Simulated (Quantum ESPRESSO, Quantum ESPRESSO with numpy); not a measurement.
# What limits the mobility in CdH2 (invented, CdI2 type)

Aim: how strongly do carriers in CdH2 (invented, CdI2 type) couple to the lattice, and what mobility can be expected? The cell was relaxed beforehand at this level; its volume lies 16.4 % under that of the starting entry.

Main program and level: Quantum ESPRESSO 7.5; DFT PBE, scalar-relativistic, plane waves, SG15 norm-conserving pseudopotentials.

Most raw output is cut from this account.

## Step 1: The starting structure

It takes space group P-3m1 (No. 164, trigonal). Conventional cell: a = 3.170 Å, b = 3.170 Å, c = 5.156 Å, α = 90.00°, β = 90.00°, γ = 120.00°. Nearest to Cd lie 6 H at 2.09 Å. Nearest to H lie 3 Cd at 2.09 Å. Farther neighbours are not listed.

## Step 2: Ground state

The self-consistent density of the unstrained cell, on which its band runs build.

File scf.in:

```
 &control
    calculation='scf',
    prefix='x',
    outdir='./tmp',
    pseudo_dir='./pseudo',
    tprnfor=.true.,
    tstress=.true.,
 /
 &system
    ibrav=0,
    nat=3,
    ntyp=2,
    ecutwfc=60.0,
    occupations='fixed',
    nbnd=13,
 /
 &electrons
    conv_thr=1.0d-12,
    mixing_beta=0.7,
    electron_maxstep=100,
 /
ATOMIC_SPECIES
 Cd    112.4140  Cd.upf
 H       1.0080  H.upf
CELL_PARAMETERS angstrom
     3.169670941    0.000000000    0.000000000
    -1.584835470    2.745015557    0.000000000
     0.000000000    0.000000000    5.156278578
ATOMIC_POSITIONS crystal
 Cd     0.000000000   0.000000000   0.000000000
 H      0.333333333   0.666666667   0.197676118
 H      0.666666667   0.333333333   0.802323882
K_POINTS automatic
 9 9 4 0 0 0
```

Command:

```
$ OMP_NUM_THREADS=1 mpirun -n 4 pw.x -nk 4 -in scf.in > scf.out
```

Run time: 6.5 s. Hardware: 4 MPI ranks of Arm Neoverse V1, shared host; peak memory 0.09 GiB.

A gap read on the k-mesh alone can miss the band edges.

This step gave:

| Item | Value |
| --- | --- |
| free energy | -4260.1464 eV |
| energy per atom | -1420.0488 eV |
| volume per atom | 14.95 Å³ |
| pressure | -0.07233 GPa |
| gap on the ground-state mesh | 1.635 eV |

At this level the gap is 1.63 eV on the k-mesh of the self-consistent run, which can miss the band edges.

## Step 3: Effective masses

Central differences along 13 directions give the curvature at each extremum. Two step lengths are used, which the caption names.

File bands.in:

```
 &control
  verbosity = 'high'
    calculation='bands',
    prefix='x',
    outdir='./tmp',
    pseudo_dir='./pseudo',
 /
 &system
  nbnd = 20
    ibrav=0,
    nat=3,
    ntyp=2,
    ecutwfc=60.0,
    occupations='fixed',
 /
 &electrons
  diago_full_acc = .true.
  diago_thr_init = 1.0d-9
    conv_thr=1.0d-12,
    mixing_beta=0.7,
    electron_maxstep=100,
 /
ATOMIC_SPECIES
 Cd    112.4140  Cd.upf
 H       1.0080  H.upf
CELL_PARAMETERS angstrom
     3.169670941    0.000000000    0.000000000
    -1.584835470    2.745015557    0.000000000
     0.000000000    0.000000000    5.156278578
ATOMIC_POSITIONS crystal
 Cd     0.000000000   0.000000000   0.000000000
 H      0.333333333   0.666666667   0.197676118
 H      0.666666667   0.333333333   0.802323882
K_POINTS crystal
 106
   0.333333333  0.333333333  0.000000000 1
   0.353512085  0.323243957  0.000000000 1
   0.333333333  0.350808645  0.000000000 1
   0.333333333  0.333333333  0.032825889 1
   0.347601866  0.338555979  0.000000000 1
   0.347601866  0.313842156  0.000000000 1
   0.347601866  0.326199067  0.023211409 1
   0.347601866  0.326199067 -0.023211409 1
      [... 98 more points cut here ...]
```

Command:

```
$ OMP_NUM_THREADS=1 mpirun -n 4 pw.x -nk 4 -in bands.in > bands.out
```

Elapsed: 11 s, on 4 MPI ranks; peak memory 0.09 GiB.

Numbers from this step:

| Item | Value |
| --- | --- |
| gap | 1.601 eV |
| least direct gap at the extrema | 2.835 eV |

Principal masses from central differences at 0.008 and 0.03 1/Å; none where several bands meet, where no mass tensor could be fitted or where the gap at the point is too small for a parabola; 0.04 and 0.08 1/Å away from Γ, extrapolated to zero step, since the plane-wave count jumps with k. Band extrema:

```tsv
band	point	k1	k2	k3	valleys in the zone	degeneracy	E - E_VBM (eV)	direct gap there (eV)	m1 (m_e)	m2 (m_e)	m3 (m_e)	DOS mass of one valley (m_e)	conductivity mass (m_e)	non-parabolicity (1/eV)
conduction	K	0.3333	0.3333	0	2	1	1.601	2.835	0.224	0.224	2.37	0.493	0.321	-
valence	Γ-K 0.71	0.2363	0.2363	0	6	1	0	3.29	0.353	0.651	2.18	0.794	0.621	-
```

The refined gap is 1.601 eV, 33 meV under the value on the ground-state mesh, which misses an extremum.

## Step 4: Deformation potentials

Levels of different cells share no zero. Differences between bands need none; single edges are taken against the potential at the nuclei and a deep semicore band.

This step: DFT PBE, scalar-relativistic, plane waves, SG15 norm-conserving pseudopotentials (Quantum ESPRESSO with numpy post-processing).

This step gave:

* modulus for uniform scaling (Voigt): 24.9 GPa
* conduction volume potential: -3.585 eV, from the deepest semicore band
* valence volume potential: -1.323 eV, from the deepest semicore band
* longitudinal constants: 67.1, 67.1, 2 GPa, along x, y and z of the run's Cartesian frame, ions relaxed
* effective acoustic potentials: 4.27, 2.13 eV, electrons and holes, as the scattering model takes them: the volume part, with a shear part where a uniaxial potential or b and d were obtained; below cubic symmetry the r.m.s. over the strain directions that were run, each counted once
* bulk modulus: 1.9 GPa
* volume deformation potential of the gap: -2.263 eV, dE_gap/dlnV

Central differences at +-0.01; hydro per unit volume strain; mean over a degenerate set; potential at the nuclei: smooth potential under a Gaussian of 0.2 Å, mean over atoms; neither reference gives absolute potentials. Deformation, by row:

```tsv
strain	band	point	kx (Å⁻¹)	ky (Å⁻¹)	kz (Å⁻¹)	dE/d(strain), from the electrostatic potential at the nuclei (eV)	the same from the deepest semicore band (eV)	lowest branch less the mean (eV)	highest branch less the mean (eV)
hydro	conduction	K	0.661	1.144	0	-3.755	-3.585	-	-
hydro	valence	Γ-K 0.71	-0.937	0	0	-1.492	-1.323	-	-
xx	conduction	K	0.661	1.144	0	-6.182	-5.941	-	-
xx	valence	Γ-K 0.71	-0.937	0	0	-5.245	-5.004	-	-
xx	valence	Γ-K 0.71	-0.468	-0.811	0	-0.085	0.156	-	-
zz	conduction	K	0.661	1.144	0	1.1	1.116	-	-
zz	valence	Γ-K 0.71	-0.937	0	0	-0.861	-0.845	-	-
```

One per cent more volume, by uniform scaling, moves the gap of 1.60 eV by -23 meV.

## Step 5: Linear response at Γ

Polar scattering is set by the two dielectric constants and the longitudinal optical modes, which linear response at the zone centre gives.

This step: DFT PBE, scalar-relativistic, plane waves, SG15 norm-conserving pseudopotentials (Quantum ESPRESSO 7.5).

File ph.in:

```
phonons
 &inputph
    prefix='x',
    outdir='./tmp',
    fildyn='g.dyn',
    tr2_ph=1.0d-16,
    epsil=.true.,
 /
0.000000000 0.000000000 0.000000000
```

scf.in is that of step 2.

Command:

```
$ OMP_NUM_THREADS=1 mpirun -n 4 ph.x -nk 4 -in ph.in > ph.out
```

The job ended after 2.5 min (4 MPI ranks; peak memory 0.14 GiB; 10 min of CPU time).

ε∞:

```
7.51 0.00 0.00
0.00 7.51 0.00
0.00 0.00 2.64
```

Born charge (rows field, columns displacement), before the sum rule (e), principal values of the symmetric part by kind of site:

```tsv
atom	atoms with these values	low	middle	high	mean
Cd1	1	0.72	2.74	2.74	2.07
H2	2	-1.37	-1.37	-0.36	-1.03
```

In full for H2:

```
-1.37  0.00  0.00
 0.00 -1.37  0.00
 0.00  0.00 -0.36
```

Normalised displacements of the dynamical-matrix file; no sum rule. The modes at Γ (shares of kinetic energy by element, %) (negative means imaginary):

```tsv
mode	frequency (cm⁻¹)	symmetry	Cd %	H %
1	-5.1	E_u L_3' I	98	2
2	-5.1	E_u L_3' I	98	2
3	3.5	A_2u L_2' I	98	2
4	290.0	E_u L_3' I	2	98
5	290.0	E_u L_3' I	2	98
6	765.4	A_2u L_2' I	2	98
7	822.2	E_g L_3 R	0	100
8	822.2	E_g L_3 R	0	100
9	962.6	A_1g L_1 R	0	100
```

Displacements in mode 4 (290.0 cm⁻¹), the largest set to 1:
```
Cd1 -0.01 -0.02  0.00
H2   0.44  1.00  0.00
H3   0.44  1.00  0.00
```

Displacements in mode 7 (822.2 cm⁻¹), the largest set to 1:
```
Cd1  0.00  0.00  0.00
H2  -0.44 -1.00  0.00
H3   0.44  1.00  0.00
```

The principal values of the ε∞ are 2.64, 7.51 and 7.51. Mean Born charge (rows field, columns displacement), before the sum rule: Cd1 2.07, H2 -1.03 e.

## Step 6: Modes, infrared intensities and the static constant

The dynamical matrix is diagonalised with the sum rule, and the modes' dipoles give the ionic part of the static constant.

File dynmat.in:

```
 &input
    fildyn='g.dyn',
    asr='simple',
    fileig='dynmat.eig',
    lperm=.true.,
 /
```

Command:

```
$ dynmat.x -in dynmat.in > dynmat.out
```

Wall time 0.46 s (1 thread); peak memory 0.14 GiB.

Unit eigenvectors of the mass-weighted matrix after the sum rule; no LO-TO term. Modes at Γ, with each element's share of the kinetic energy:

```tsv
mode	frequency (cm⁻¹)	symmetry	Cd %	H %
1	0.0	E_u L_3' I	98	2
2	0.0	E_u L_3' I	98	2
3	0.0	A_2u L_2' I	98	2
4	291.4	E_u L_3' I	2	98
5	291.4	E_u L_3' I	2	98
6	765.4	A_2u L_2' I	2	98
7	822.7	E_g L_3 R	0	100
8	822.7	E_g L_3 R	0	100
9	962.6	A_1g L_1 R	0	100
```

Each mode apart, no LO-TO term. Infrared lines, with heights relative to the strongest:

```tsv
position (cm⁻¹)	lines merged	label	IR intensity, relative
291	2	E_u L_3' I	100
765	1	A_2u L_2' I	3.5
823	2	E_g L_3 R	0.0
963	1	A_1g L_1 R	0.0
```

ε₀ (ions relaxed, fixed cell):

```
56.30  0.00  0.00
 0.00 56.30  0.00
 0.00  0.00  3.14
```

The highest mode in this list at Γ, 962.6 cm⁻¹, is mostly motion of H (100 % of the kinetic energy). The infrared spectrum is led by the line at 291 cm⁻¹ (E_u L_3' I).

## Step 7: Zone-centre modes with the field of longitudinal waves

File dynmat.in:

```
 &input
    fildyn='g.dyn',
    asr='simple',
    fileig='dynmat.eig',
    q(1)=1.0,
    q(2)=0.0,
    q(3)=0.0,
 /
```

Command:

```
$ dynmat.x -in dynmat.in > dynmat.out
```

Wall time 0.45 s (1 thread); peak memory 0.14 GiB.

## Step 8: Zone-centre modes with the field of longitudinal waves

File dynmat.in:

```
 &input
    fildyn='g.dyn',
    asr='simple',
    fileig='dynmat.eig',
    q(1)=0.0,
    q(2)=0.0,
    q(3)=1.0,
 /
```

Command:

```
$ dynmat.x -in dynmat.in > dynmat.out
```

Wall time 0.45 s (1 thread); peak memory 0.14 GiB.

## Step 9: Polaron and mobility models

The masses and dielectric data now enter closed formulas: Feynman's polaron for polar coupling, and, with the potentials and the stiffness, relaxation times for acoustic, polar and impurity scattering.

This step: DFT PBE, scalar-relativistic, plane waves, SG15 norm-conserving pseudopotentials (Quantum ESPRESSO with numpy post-processing).

Numbers from this step:

- electron hydrogenic level: 2.94 meV, effective-mass donor or acceptor, conductivity mass and static constant
- electron bohr radius: 63.5 Å
- hole hydrogenic level: 5.68 meV, effective-mass donor or acceptor, conductivity mass and static constant
- hole bohr radius: 32.9 Å
- Fröhlich estimate of the gap shift: -270 meV, zero-point, weak-coupling estimate
- Wannier exciton binding: 83.2, 1.94 meV, with eps_inf and with eps_static

Parabolic valleys; elastic rates added, polar scattering with in-scattering (Rode's ladder). Electrons at 300 K, model:

```tsv
n = N_ionised (cm^-3)	mobility (cm²/Vs)	|S| (uV/K)	conductivity (S/cm)	power factor (uW/cm K²)
1.00e15	489	1016	0.0784	0.081
1.00e16	488	818	0.782	0.523
1.00e17	479	621	7.68	2.96
1.00e18	439	428	70.3	12.9
1.00e19	336	238	539	30.6
1.00e20	178	72	2850	14.6
```

Parabolic valleys; elastic rates added, polar scattering with in-scattering (Rode's ladder). Holes at 300 K, model:

```tsv
n = N_ionised (cm^-3)	mobility (cm²/Vs)	|S| (uV/K)	conductivity (S/cm)	power factor (uW/cm K²)
1.00e15	263	1177	0.0422	0.0585
1.00e16	263	979	0.421	0.404
1.00e17	259	782	4.15	2.54
1.00e18	241	587	38.6	13.3
1.00e19	191	397	307	48.3
1.00e20	132	200	2120	84.8
```

Isotropic Froehlich model, one effective LO mode; binding, v, w, mass and radius near 0 K, while the mobility takes v and w at 300 K. Polarons, by row:

```tsv
carrier	Froehlich alpha	alpha hw (meV)	Feynman binding energy (meV)	v	w	model mass v²/w² (band masses)	radius (Å)	Hellwarth mobility at 300 K (cm²/Vs)
electron	1.17	119	121	3.08	2.79	1.22	20.4	191
hole	1.49	151	154	3.12	2.75	1.29	14.2	72.3
```

300 K, model. Mobility against carriers; values in cm²/Vs:

```tsv
carriers (cm^-3)	electron, mobility	hole, mobility
1.0e15	489	263
1.0e16	488	263
1.0e17	479	259
1.0e18	439	241
1.0e19	336	191
1.0e20	178	132
```

Models at n = N_ionised = 1e16 cm^-3; no intervalley or optical deformation scattering. The electron mobility by temperature; values in cm²/Vs:

```tsv
temperature (K)	Hellwarth polaron	acoustic	polar optical	impurity	total
100	1.8e5	7100	2.1e6	1.6e5	5970
150	5290	3860	44400	2.5e5	3270
200	965	2510	6320	3.6e5	1670
300	191	1370	833	6.1e5	488
400	88.7	887	280	8.8e5	204
500	56.8	635	140	1.2e6	111
700	34.5	383	61.9	1.8e6	52.6
```

Models at n = N_ionised = 1e16 cm^-3; no intervalley or optical deformation scattering. The hole mobility by temperature; values in cm²/Vs:

```tsv
temperature (K)	Hellwarth polaron	acoustic	polar optical	impurity	total
100	69400	7220	8.7e5	94800	5640
150	2010	3930	18100	1.6e5	2890
200	366	2550	2580	2.3e5	1190
300	72.3	1390	339	3.8e5	263
400	33.6	903	114	5.5e5	98.9
500	21.5	646	57	7.4e5	51.6
700	13.1	390	25.2	1.2e6	23.5
```

Formulas: α = (e²/4πε₀ħ)(1/ε∞ − 1/ε₀)√(m/2ħω) with the density-of-states mass of one valley; Feynman's variational v and w at temperature (Ōsaka), with Hellwarth's mobility on the conductivity mass; acoustic rate ∝ D² kT g(E)/C; Brooks–Herring impurities; elastic rates added at each energy, and the polar term solved with its in-scattering on Rode's ladder of energies E ± ħω; hydrogenic level 13.6 eV · m/ε₀² on the conductivity mass.

The models took:

| Item | Value |
| --- | --- |
| masses from | DFT PBE, scalar-relativistic, plane waves, SG15 norm-conserving pseudopotentials  |
| coupling from | DFT PBE, scalar-relativistic, plane waves, SG15 norm-conserving pseudopotentials  |
| ε∞ | 5.885  |
| ε static | 38.58  |
| LO energy | 101.2 meV, effective (Hellwarth-Biaggio B) |
| longitudinal modulus | 45.4 GPa |
| potential reference | deepest semicore band  |
| electron DOS mass | 0.493 m_e, one valley and band |
| electron conductivity mass | 0.321 m_e |
| electron valleys or bands | 2  |
| electron deformation potential | 4.27 eV (0.5 at least) |
| hole DOS mass | 0.794 m_e, one valley and band |
| hole conductivity mass | 0.621 m_e |
| hole valleys or bands | 6  |
| hole deformation potential | 2.13 eV (0.5 at least) |

## Step 10: Summary of results

| Property | Result |
| --- | --- |
| electron polaron | α = 1.17, binding 121 meV, Hellwarth mobility (polar modes) 191 cm²/Vs at 300 K |
| hole polaron | α = 1.49, binding 154 meV, Hellwarth mobility (polar modes) 72.3 cm²/Vs at 300 K |
| electron mobility, model, 300 K, 1e17 cm⁻³ | 479 cm²/Vs |
| hole mobility, model, 300 K, 1e17 cm⁻³ | 259 cm²/Vs |
| electron hydrogenic level | 2.94 meV, effective-mass donor or acceptor, conductivity mass and static constant |
| electron bohr radius | 63.5 Å |
| hole hydrogenic level | 5.68 meV, effective-mass donor or acceptor, conductivity mass and static constant |
| hole bohr radius | 32.9 Å |
| Fröhlich estimate of the gap shift | -270 meV, zero-point, weak-coupling estimate |
| Wannier exciton binding | 83.2, 1.94 meV, with eps_inf and with eps_static |

In words: Both carriers couple with intermediate strength, and form large polarons of raised mass. The continuum model cannot tell whether a carrier traps itself on a few atoms, as holes do in many halides and oxides. Two models stand side by side: the polaron model dresses the carrier and counts polar modes alone, while the relaxation-time model keeps the bare mass and adds acoustic and impurity scattering, so their mobilities need not agree. Hellwarth's formula also reads low where kT is well under the phonon energy, by about 3kT/2ħω. For electrons at 300 K and 1e16 cm⁻³ the polar optical scattering limits the model's mobility. For holes at 300 K and 1e16 cm⁻³ the polar optical scattering limits the model's mobility. The masses differ strongly by direction, which one averaged mobility hides. These are closed-form models on parabolic, isotropic bands, good for trends. They leave out intervalley, optical deformation and piezoelectric scattering, so where polar coupling is weak the mobilities can be several times too high, for holes up to ten times. Semilocal functionals usually give gaps that are too small, and light masses that are too light along with them. Spin–orbit coupling is left out, which can shift and split bands of the heavier elements. The structure was built on a prototype and is not known to exist; its stability against other structures was not tested.

[Launcher and loader lines and one remark on files are left out of these logs.]

[Logs are printed without paths, hosts, clocks, repeated set-up lines and the standing remarks that a program may print on its own settings, such as how far it seeks lower states.]

[Hosts, paths, dates, database ids (printed as entryN), source tags and the programs' standing remarks are cut or masked in the printed files.]
